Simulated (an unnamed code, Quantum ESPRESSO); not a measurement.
## NdZn (Pm-3m): zone-centre phonons

Wanted: the vibrations of NdZn (Pm-3m) at Γ, by two programs.

Program: Quantum ESPRESSO 7.5. Level of theory: DFT PBEsol, scalar-relativistic, plane waves, PseudoDojo norm-conserving, 4f in core pseudopotentials. Results are calculated unless marked as measured.

**1. Starting point**

Symmetry: Pm-3m, No. 221, cubic system. Conventional cell: a = 3.657 Å, b = 3.657 Å, c = 3.657 Å, α = 90.00°, β = 90.00°, γ = 90.00°. Nd has 8 Zn at 3.17 Å nearest. Nearest to Zn lie 8 Nd at 3.17 Å. Farther neighbours are not listed.

Coordinates:

```
CELL_PARAMETERS angstrom
3.65700 0.00000 0.00000
0.00000 3.65700 0.00000
0.00000 0.00000 3.65700
ATOMIC_POSITIONS crystal
Nd 0.00000 0.00000 0.00000
Zn 0.50000 0.50000 0.50000
```

**2. A first look**

A cheap run with smearing and empty bands tells whether the crystal has a gap, which decides between fixed occupations and smearing later on.

File probe.in:

```
&CONTROL
  calculation = 'scf'
  prefix      = 'x'
  outdir      = './tmp'
  pseudo_dir  = './pseudo'
  tprnfor     = .true.
  tstress     = .true.
  verbosity   = 'high'
/
&SYSTEM
  ibrav       = 1
  celldm(1)   = 6.91072844
  nat         = 2
  ntyp        = 2
  ecutwfc     = 76.0
  input_dft   = 'pbesol'
  occupations = 'smearing'
  smearing    = 'gaussian'
  degauss     = 0.01
/
&ELECTRONS
  conv_thr         = 1.0d-07
  mixing_beta      = 0.7
  electron_maxstep = 100
/
ATOMIC_SPECIES
 Nd    144.2420  Nd.upf
 Zn     65.3800  Zn.upf
ATOMIC_POSITIONS crystal
 Nd     0.000000000   0.000000000   0.000000000
 Zn     0.500000000   0.500000000   0.500000000
K_POINTS automatic
 6 6 6 0 0 0
```

On the command line:

```sh
OMP_NUM_THREADS=1 mpirun -n 4 pw.x -nk 4 -in probe.in > probe.out
```

Output:

```text
[banners, grids, parts of the stress and lines that vanish by symmetry left out]
Program PWSCF v.7.5
     IMPORTANT: XC functional enforced from input :
     Exchange-correlation= PBESOL
                           (   1   4  10   8   0   0   0)
[...]
kinetic-energy cutoff     =      76.0000  Ry
     charge density cutoff     =     304.0000  Ry
     scf convergence threshold =      1.0E-07
[...]
Exchange-correlation= PBESOL
                           (   1   4  10   8   0   0   0)
[...]
48 Sym. Ops., with inversion, found
[...]
(     0          1          0      )
                  (     0          0          1      )
[...]
(  0.0000000  1.0000000  0.0000000 )
                  (  0.0000000  0.0000000  1.0000000 )
[...]
(     0         -1          0      )
[...]
(  0.0000000 -1.0000000  0.0000000 )
[...]
(     0          0          1      )
                  (     1          0          0      )
[...]
( -1.0000000  0.0000000  0.0000000 )
                  (  0.0000000  1.0000000  0.0000000 )
[...]
number of k points=    20  Gaussian smearing, width (Ry)=  0.0100
[...]
End of self-consistent calculation
[...]
the Fermi energy is    12.0617 ev
!    total energy              =    -494.17129344 Ry
[...]
convergence has been achieved in   7 iterations
[...]
atom    1 type  1   force =     0.00000000    0.00000000    0.00000000
     atom    2 type  2   force =     0.00000000    0.00000000    0.00000000
[...]
Total force =     0.000000     Total SCF correction =     0.000000
[...]
total   stress  (Ry/bohr**3)                   (kbar)     P=      -22.32
[...]
XML data file, charge density, pseudopotentials, collected wavefunctions

   JOB DONE.
```

Elapsed: 5.9 s, on 4 MPI ranks of Arm Neoverse V1, shared host; 23 s of CPU time.

Read from the output:

| Property | Result |
| --- | --- |
| volume per atom | 24.45 Å³ |
| pressure | -2.232 GPa |
| gap on the k-mesh | 0 eV |

No gap opens on this mesh, so smearing is kept; the start stands at -2.2 GPa.

**3. Relaxing the cell and atoms**

Frequencies change by per cents with a per cent of volume, so the structure is first brought to rest at this level of theory.

File relax.in:

```
&CONTROL
  calculation   = 'vc-relax'
  prefix        = 'x'
  outdir        = './tmp'
  pseudo_dir    = './pseudo'
  tprnfor       = .true.
  tstress       = .true.
  forc_conv_thr = 2.0d-05
  etot_conv_thr = 1.0d-07
  nstep         = 40
/
&SYSTEM
  ibrav       = 1
  celldm(1)   = 6.91072844
  nat         = 2
  ntyp        = 2
  ecutwfc     = 76.0
  input_dft   = 'pbesol'
  occupations = 'smearing'
  smearing    = 'mv'
  degauss     = 0.02
/
&ELECTRONS
  conv_thr         = 1.0d-11
  mixing_beta      = 0.7
  electron_maxstep = 100
/
&IONS
/
&CELL
  press_conv_thr = 0.1
/
ATOMIC_SPECIES
 Nd    144.2420  Nd.upf
 Zn     65.3800  Zn.upf
ATOMIC_POSITIONS crystal
 Nd     0.000000000   0.000000000   0.000000000
 Zn     0.500000000   0.500000000   0.500000000
K_POINTS automatic
 8 8 8 0 0 0
```

On the command line:

```sh
OMP_NUM_THREADS=1 mpirun -n 4 pw.x -nk 4 -in relax.in > relax.out
```

Output:

```text
[banners, grids, parts of the stress and lines that vanish by symmetry left out]
[banner, memory and clock lines left out]
Program PWSCF v.7.5

[...]
Exchange-correlation= PBESOL
                           (   1   4  10   8   0   0   0)
[...]
kinetic-energy cutoff     =      76.0000  Ry
     charge density cutoff     =     304.0000  Ry
     scf convergence threshold =      1.0E-11
[...]
energy convergence thresh.=      1.0E-07
     force convergence thresh. =      2.0E-05
     press convergence thresh. =      1.0E-01
     Exchange-correlation= PBESOL
                           (   1   4  10   8   0   0   0)
[...]
48 Sym. Ops., with inversion, found
[...]
number of k points=    35  Marzari-Vanderbilt smearing, width (Ry)=  0.0200
[...]
End of self-consistent calculation
[...]
the Fermi energy is    12.0910 ev
!    total energy              =    -494.16979572 Ry
[...]
convergence has been achieved in  11 iterations
[...]
atom    1 type  1   force =     0.00000000    0.00000000    0.00000000
     atom    2 type  2   force =     0.00000000    0.00000000    0.00000000
     Total force =     0.000000     Total SCF correction =     0.000000
[...]
total   stress  (Ry/bohr**3)                   (kbar)     P=      -21.20
[...]
number of bfgs steps    =   0
[...]
CELL_PARAMETERS (alat=  6.91072844)
[...]
ATOMIC_POSITIONS (crystal)
Nd               0.0000000000        0.0000000000        0.0000000000
Zn               0.5000000000        0.5000000000        0.5000000000
[...]
New effective cutoffs (rho, wfc):  304.74   76.54
[...]
End of self-consistent calculation
[...]
the Fermi energy is    12.2459 ev
!    total energy              =    -494.17023118 Ry
[...]
convergence has been achieved in   7 iterations
[...]
atom    1 type  1   force =     0.00000000    0.00000000    0.00000000
     atom    2 type  2   force =     0.00000000    0.00000000    0.00000000
     Total force =     0.000000     Total SCF correction =     0.000000
[...]
total   stress  (Ry/bohr**3)                   (kbar)     P=      -14.80
[...]
number of bfgs steps    =   1
[...]
CELL_PARAMETERS (alat=  6.91072844)
[...]
ATOMIC_POSITIONS (crystal)
Nd               0.0000000000        0.0000000000        0.0000000000
Zn               0.5000000000        0.5000000000        0.5000000000
[...]
New effective cutoffs (rho, wfc):  308.07   77.37
[...]
End of self-consistent calculation
[...]
the Fermi energy is    12.4823 ev
!    total energy              =    -494.17058606 Ry
[...]
convergence has been achieved in   9 iterations
[...]
atom    1 type  1   force =     0.00000000    0.00000000    0.00000000
     atom    2 type  2   force =     0.00000000    0.00000000    0.00000000
     Total force =     0.000000     Total SCF correction =     0.000000
[...]
total   stress  (Ry/bohr**3)                   (kbar)     P=       -4.87
[...]
number of bfgs steps    =   2
[...]
CELL_PARAMETERS (alat=  6.91072844)
[...]
ATOMIC_POSITIONS (crystal)
[...]
New effective cutoffs (rho, wfc):  309.70   77.78
[...]
End of self-consistent calculation
[...]
the Fermi energy is    12.5981 ev
!    total energy              =    -494.17062734 Ry
[...]
convergence has been achieved in   9 iterations
[...]
atom    1 type  1   force =     0.00000000    0.00000000    0.00000000
     atom    2 type  2   force =     0.00000000    0.00000000    0.00000000
     Total force =     0.000000     Total SCF correction =     0.000000
[...]
total   stress  (Ry/bohr**3)                   (kbar)     P=        0.09
[...]
number of bfgs steps    =   3
[...]
CELL_PARAMETERS (alat=  6.91072844)
[...]
ATOMIC_POSITIONS (crystal)
[...]
New effective cutoffs (rho, wfc):  309.67   77.77
[...]
End of self-consistent calculation
[...]
the Fermi energy is    12.5960 ev
!    total energy              =    -494.17062735 Ry
[...]
convergence has been achieved in   5 iterations
[...]
atom    1 type  1   force =     0.00000000    0.00000000    0.00000000
     atom    2 type  2   force =     0.00000000    0.00000000    0.00000000
     Total force =     0.000000     Total SCF correction =     0.000000
[...]
total   stress  (Ry/bohr**3)                   (kbar)     P=       -0.00
[...]
bfgs converged in   5 scf cycles and   4 bfgs steps
[...]
End of BFGS Geometry Optimization
     Final enthalpy           =    -494.1706273526 Ry
     File ./tmp/x.bfgs deleted, as requested
[...]
CELL_PARAMETERS (alat=  6.91072844)
[...]
ATOMIC_POSITIONS (crystal)
Nd               0.0000000000        0.0000000000        0.0000000000
Zn               0.5000000000        0.5000000000        0.5000000000
[...]
Final scf calculation at the relaxed structure.
[...]
kinetic-energy cutoff     =      76.0000  Ry
     charge density cutoff     =     304.0000  Ry
     scf convergence threshold =      1.0E-13
[...]
press convergence thresh. =      1.0E-01
     Exchange-correlation= PBESOL
                           (   1   4  10   8   0   0   0)
[...]
48 Sym. Ops., with inversion, found
[...]
number of k points=    35  Marzari-Vanderbilt smearing, width (Ry)=  0.0200
[...]
End of self-consistent calculation
[...]
the Fermi energy is    12.5960 ev
!    total energy              =    -494.17044562 Ry
[...]
convergence has been achieved in  12 iterations
[...]
atom    1 type  1   force =     0.00000000    0.00000000    0.00000000
     atom    2 type  2   force =     0.00000000    0.00000000    0.00000000
     Total force =     0.000000     Total SCF correction =     0.000000
[...]
total   stress  (Ry/bohr**3)                   (kbar)     P=       -1.84
[...]
XML data file, charge density, pseudopotentials, collected wavefunctions
```

Run time: 58 s. Hardware: 4 MPI ranks.

Relaxation path:

```tsv
step	energy less that of the first step (eV)	largest force (eV/Å)	pressure (GPa)	volume (Å³)
1	0.0000	0.0000	-2.12	48.91
2	-0.0059	0.0000	-1.48	48.38
3	-0.0108	0.0000	-0.49	47.60
4	-0.0113	0.0000	0.01	47.22
5	-0.0113	0.0000	0.00	47.23
6	-0.0088	0.0000	-0.18	47.23
```

```tsv
conventional cell, symmetrised	before	after	change
a (Å)	3.657	3.615	-1.2 %
b (Å)	3.657	3.615	-1.2 %
c (Å)	3.657	3.615	-1.2 %
volume (Å³/atom)	24.45	23.61	-3.4 %
```

The relaxed structure:

```xyz
2
Lattice="3.6147 0.0000 0.0000 0.0000 3.6147 0.0000 0.0000 0.0000 3.6147" Properties=species:S:1:pos:R:3 pbc="T T T"
Nd    0.0000    0.0000    0.0000
Zn    1.8074    1.8074    1.8074
```

The last row of the table of steps is pw.x's closing run on a basis chosen anew for the final cell, so its energy can jump.

Read from the output:

```yaml
volume_per_atom: 23.61 Å³
pressure: -0.1840 GPa
```

The volume changes by -3.4 % from the cell with which this run began.

**4. Self-consistent run for the response**

Perturbation theory inherits every error of the wavefunctions, so the threshold is set near the limit of the arithmetic. Smearing stays on, as the first look found no gap above 0.3 eV.

File scf.in:

```
&CONTROL
  calculation = 'scf'
  prefix      = 'x'
  outdir      = './tmp'
  pseudo_dir  = './pseudo'
  tprnfor     = .true.
  tstress     = .true.
/
&SYSTEM
  ibrav       = 1
  celldm(1)   = 6.83079488
  nat         = 2
  ntyp        = 2
  ecutwfc     = 76.0
  input_dft   = 'pbesol'
  occupations = 'smearing'
  smearing    = 'mv'
  degauss     = 0.02
/
&ELECTRONS
  conv_thr         = 1.0d-12
  mixing_beta      = 0.7
  electron_maxstep = 100
/
ATOMIC_SPECIES
 Nd    144.2420  Nd.upf
 Zn     65.3800  Zn.upf
ATOMIC_POSITIONS crystal
 Nd     0.000000000   0.000000000   0.000000000
 Zn     0.500000000   0.500000000   0.500000000
K_POINTS automatic
 8 8 8 0 0 0
```

On the command line:

```sh
OMP_NUM_THREADS=1 mpirun -n 4 pw.x -nk 4 -in scf.in > scf.out
```

Output:

```text
[banners, grids, parts of the stress and lines that vanish by symmetry left out]
[banner, memory and clock lines left out]
Program PWSCF v.7.5

[...]
Exchange-correlation= PBESOL
                           (   1   4  10   8   0   0   0)
[...]
kinetic-energy cutoff     =      76.0000  Ry
     charge density cutoff     =     304.0000  Ry
     scf convergence threshold =      1.0E-12
[...]
Exchange-correlation= PBESOL
                           (   1   4  10   8   0   0   0)
[...]
48 Sym. Ops., with inversion, found
[...]
number of k points=    35  Marzari-Vanderbilt smearing, width (Ry)=  0.0200
[...]
End of self-consistent calculation
[...]
the Fermi energy is    12.5960 ev
!    total energy              =    -494.17044562 Ry
[...]
convergence has been achieved in  12 iterations
[...]
atom    1 type  1   force =     0.00000000    0.00000000    0.00000000
     atom    2 type  2   force =     0.00000000    0.00000000    0.00000000
     Total force =     0.000000     Total SCF correction =     0.000000
[...]
total   stress  (Ry/bohr**3)                   (kbar)     P=       -1.84
[...]
XML data file, charge density, pseudopotentials, collected wavefunctions
```

Run time: 13 s. Hardware: 4 MPI ranks.

The cell stands at -0.18 GPa, close enough for phonons.

**5. Linear response at Γ**

At q = 0 one unit cell holds all displacements; symmetry groups them into irreducible representations that are solved one by one. With smeared occupations no response to a homogeneous field can be asked.

File ph.in:

```
phonons
&INPUTPH
  prefix       = 'x'
  outdir       = './tmp'
  fildyn       = 'g.dyn'
  tr2_ph       = 1.0d-18
  alpha_mix(1) = 0.4
  nmix_ph      = 8
/
0.000000000 0.000000000 0.000000000
```

On the command line:

```sh
OMP_NUM_THREADS=1 mpirun -n 4 ph.x -nk 4 -in ph.in > ph.out
```

Output:

```text
[banners, grids, parts of the stress and lines that vanish by symmetry left out]
[banner, memory and clock lines left out]
Program PHONON v.7.5

     ./tmp/x.save/

     IMPORTANT: XC functional enforced from input :
     Exchange-correlation= PBESOL
                           (   1   4  10   8   0   0   0)
     Any further DFT definition will be discarded
     Please, verify this is what you really want

     G-vector sticks info

     Reading collected, re-writing distributed wavefunctions in ./tmp/

     Number and degeneracy of irreps per q-point
       N         xq(1)         xq(2)         xq(3)   N irreps
       1   0.000000000   0.000000000   0.000000000       2
        3   3

     Calculation of q =    0.0000000   0.0000000   0.0000000

     phonons

     bravais-lattice index     =            1
     lattice parameter (alat)  =       6.8308  a.u.
     unit-cell volume          =     318.7232 (a.u.)^3
     number of atoms/cell      =            2
     number of atomic types    =            2
     kinetic-energy cut-off    =      76.0000  Ry
     charge density cut-off    =     304.0000  Ry
     convergence threshold     =      1.0E-18
     beta                      =       0.4000
     number of iterations used =            8
     Exchange-correlation= PBESOL
                           (   1   4  10   8   0   0   0)

     celldm(1)=    6.83079  celldm(2)=    0.00000  celldm(3)=    0.00000
     celldm(4)=    0.00000  celldm(5)=    0.00000  celldm(6)=    0.00000

     crystal axes: (cart. coord. in units of alat)
               a(1) = (  1.0000  0.0000  0.0000 )
               a(2) = (  0.0000  1.0000  0.0000 )
               a(3) = (  0.0000  0.0000  1.0000 )

     reciprocal axes: (cart. coord. in units 2 pi/alat)
               b(1) = (  1.0000  0.0000  0.0000 )
               b(2) = (  0.0000  1.0000  0.0000 )
               b(3) = (  0.0000  0.0000  1.0000 )

     Atoms inside the unit cell:

     Cartesian axes

     site n.  atom      mass           positions (alat units)
        1  Nd    144.2420   tau(    1) = (    0.00000    0.00000    0.00000  )
        2  Zn     65.3800   tau(    2) = (    0.50000    0.50000    0.50000  )

     Computing dynamical matrix for
                    q = (   0.0000000   0.0000000   0.0000000 )

     49 Sym.Ops. (with q -> -q+G )

     G cutoff =  359.2993  (  28425 G-vectors)     FFT grid: ( 40, 40, 40)

     number of k points=    35  Marzari-Vanderbilt smearing, width (Ry)=  0.0200
                       cart. coord. in units 2pi/alat
        k(    1) = (   0.0000000   0.0000000   0.0000000), wk =   0.0039062
        k(    2) = (   0.0000000   0.0000000   0.1250000), wk =   0.0234375
        k(    3) = (   0.0000000   0.0000000   0.2500000), wk =   0.0234375
        [... further k-points left out ...]

     PseudoPot. # 1 for Nd read from file:
     ./pseudo/Nd.upf
     Pseudo is Norm-conserving + core correction, Zval = 11.0
     Using radial grid of 1764 points,  7 beta functions with:
                l(1) =   0
                l(2) =   0
                l(3) =   1
                l(4) =   1
                l(5) =   2
                l(6) =   2
                l(7) =   3

     PseudoPot. # 2 for Zn read from file:
     ./pseudo/Zn.upf
     Pseudo is Norm-conserving + core correction, Zval = 20.0
     Using radial grid of 1312 points,  6 beta functions with:
                l(1) =   0
                l(2) =   0
                l(3) =   1
                l(4) =   1
                l(5) =   2
                l(6) =   2

     Mode symmetry, O_h (m-3m)  point group:

     Atomic displacements:
     There are    2 irreducible representations

     Representation     1      3 modes -  To be done

     Representation     2      3 modes -  To be done

     Alpha used in Ewald sum =   2.8000

     Representation #   1 modes #   1   2   3

     Self-consistent Calculation
      thresh= 1.000E-02 alpha_mix =  0.400 |ddv_scf|^2 =  1.704E-05
      thresh= 4.128E-04 alpha_mix =  0.400 |ddv_scf|^2 =  5.608E-07
      thresh= 7.489E-05 alpha_mix =  0.400 |ddv_scf|^2 =  4.466E-08
      thresh= 2.113E-05 alpha_mix =  0.400 |ddv_scf|^2 =  1.484E-09
      thresh= 3.853E-06 alpha_mix =  0.400 |ddv_scf|^2 =  1.801E-11
      thresh= 4.244E-07 alpha_mix =  0.400 |ddv_scf|^2 =  1.842E-12
      thresh= 1.357E-07 alpha_mix =  0.400 |ddv_scf|^2 =  3.501E-14
      thresh= 1.871E-08 alpha_mix =  0.400 |ddv_scf|^2 =  5.402E-16
      thresh= 2.324E-09 alpha_mix =  0.400 |ddv_scf|^2 =  6.653E-17
      thresh= 8.156E-10 alpha_mix =  0.400 |ddv_scf|^2 =  2.883E-19

     End of self-consistent calculation

     Convergence has been achieved

     Representation #   2 modes #   4   5   6

     Self-consistent Calculation
      thresh= 1.000E-02 alpha_mix =  0.400 |ddv_scf|^2 =  6.617E-07
      thresh= 8.134E-05 alpha_mix =  0.400 |ddv_scf|^2 =  2.493E-08
      thresh= 1.579E-05 alpha_mix =  0.400 |ddv_scf|^2 =  1.569E-09
      thresh= 3.960E-06 alpha_mix =  0.400 |ddv_scf|^2 =  6.235E-11
      thresh= 7.896E-07 alpha_mix =  0.400 |ddv_scf|^2 =  9.509E-13
      thresh= 9.751E-08 alpha_mix =  0.400 |ddv_scf|^2 =  8.515E-14
      thresh= 2.918E-08 alpha_mix =  0.400 |ddv_scf|^2 =  2.605E-15
      thresh= 5.104E-09 alpha_mix =  0.400 |ddv_scf|^2 =  2.444E-17
      thresh= 4.944E-10 alpha_mix =  0.400 |ddv_scf|^2 =  2.695E-18
      thresh= 1.642E-10 alpha_mix =  0.400 |ddv_scf|^2 =  5.123E-20

     End of self-consistent calculation

     Convergence has been achieved

     Number of q in the star =    1
     List of q in the star:
          1   0.000000000   0.000000000   0.000000000

     Diagonalizing the dynamical matrix

     q = (    0.000000000   0.000000000   0.000000000 )

 **************************************************************************
     freq (    1) =      -0.709773 [THz] =     -23.675470 [cm-1]
     freq (    2) =      -0.709773 [THz] =     -23.675470 [cm-1]
     freq (    3) =      -0.709773 [THz] =     -23.675470 [cm-1]
     freq (    4) =       3.694309 [THz] =     123.228880 [cm-1]
     freq (    5) =       3.694309 [THz] =     123.228880 [cm-1]
     freq (    6) =       3.694309 [THz] =     123.228880 [cm-1]
 **************************************************************************

     Mode symmetry, O_h (m-3m)  point group:

     freq (   1-   3) =        -23.7  [cm-1]   --> T_1u G_15  G_4- I
     freq (   4-   6) =        123.2  [cm-1]   --> T_1u G_15  G_4- I
```

The job ended after 3.7 min (4 MPI ranks; 15 min of CPU time).

Read from the output:

- largest acoustic frequency at the zone centre before the sum rule: -23.68 cm⁻¹
- highest optical zone-centre mode (no LO-TO term): 123.2 cm⁻¹
- lowest optical zone-centre mode: 123.2 cm⁻¹

The acoustic modes at Γ come out as far as 23.7 cm⁻¹ from zero, where they should vanish, a sizeable error of basis and grid or of the response kernel of this functional.

(Continued in part 2 of 2.)

[Host names and launcher messages were left out of these logs when they were recorded.]

[Logs are printed without paths, hosts, clocks, repeated set-up lines and the standing remarks that a program may print on its own settings, such as how far it seeks lower states.]

[Hosts, paths, dates, database ids (printed as entryN), source tags and the programs' standing remarks are cut or masked in the printed files.]
